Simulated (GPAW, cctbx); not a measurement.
# What do these deviations say about the bonding?

Ba3PbO, Pm-3m (no. 221), a = 5.5342 Å, b = 5.5342 Å, c = 5.5342 Å, α = 90.00°, β = 90.00°, γ = 90.00°.

| atom | mult. | x | y | z |
| --- | --- | --- | --- | --- |
| Pb1 | 1 | 0 | 0 | 0 |
| Ba1 | 3 | 0 | 1/2 | 1/2 |
| O1 | 1 | 1/2 | 1/2 | 1/2 |

The structure was built from the perovskite structure type, with a starting volume within about 10 % of a database entry's, and then relaxed; it need not be the stable form.

Absolute values of the static structure factors of the conventional cell from DFT (PBE, GPAW) against free spherical atoms, in electrons:

| hkl | d (Å) | free atoms | crystal |
| --- | --- | --- | --- |
| 010 | 5.534 | 19.03 | 18.86 |
| 011 | 3.913 | 32.85 | 33.35 |
| 111 | 3.195 | 209.03 | 208.63 |
| 020 | 2.767 | 214.53 | 214.87 |
| 021 | 2.475 | 19.32 | 18.80 |
| 121 | 2.259 | 29.77 | 29.84 |
| 022 | 1.957 | 193.22 | 193.17 |
| 122 | 1.845 | 19.17 | 19.16 |
| 030 | 1.845 | 19.17 | 19.20 |
| 031 | 1.750 | 27.63 | 27.66 |

**Question.** Which way does charge move, and which reflections show it best?

Project each element's phase sum on the total phase. At low angle |F| should rise if density moves to atoms that scatter in phase and fall if it moves to atoms that scatter against it.

| hkl | Pb in phase | Ba in phase | O in phase | change (e) | (%) |
| --- | --- | --- | --- | --- | --- |
| 010 | +1.0 | -1.0 | -1.0 | -0.18 | -0.9 |
| 011 | +1.0 | -1.0 | +1.0 | +0.50 | +1.5 |
| 111 | +1.0 | +3.0 | -1.0 | -0.40 | -0.2 |
| 020 | +1.0 | +3.0 | +1.0 | +0.33 | +0.2 |
| 021 | +1.0 | -1.0 | -1.0 | -0.52 | -2.7 |
| 121 | +1.0 | -1.0 | +1.0 | +0.06 | +0.2 |
| 022 | +1.0 | +3.0 | +1.0 | -0.05 | 0.0 |
| 122 | +1.0 | -1.0 | -1.0 | -0.01 | 0.0 |

Low-angle reflections that set elements apart and change by more than 0.05 e: 010, 011, 111, 021 and 121. The real-space density gives Voronoi charges Pb -0.33, Ba +0.26, O -0.45 e. The signs that these charges predict hold for 011, 111 and 121 and fail for 010 and 021, so the simple rule can't give the direction here. The reflections see the density near the nuclei and the atoms' change of size and shape; Voronoi cells count what crosses the midplanes.

What the underlying runs cost (Ba3PbO), on shared hosts:

| program | run | level | atoms | k-mesh | cutoff | hardware | wall time |
| --- | --- | --- | --- | --- | --- | --- | --- |
| GPAW | relaxation | PBE | 5 | 4×4×4 | 900 eV | 4 MPI ranks of Intel Xeon 6975P-C (Granite Rapids) | 32 s |
| GPAW | SCF and density | PBE | 5 | 4×4×4 | 550 eV | 4 MPI ranks of Intel Xeon 6975P-C (Granite Rapids) | 9.5 s |
| cctbx | structure factors | – | – | – | – | 1 thread of Intel Xeon 6975P-C (Granite Rapids) | 0.25 s |

Each time is that of one step. Some steps read the files of earlier runs, which need not all be listed here.
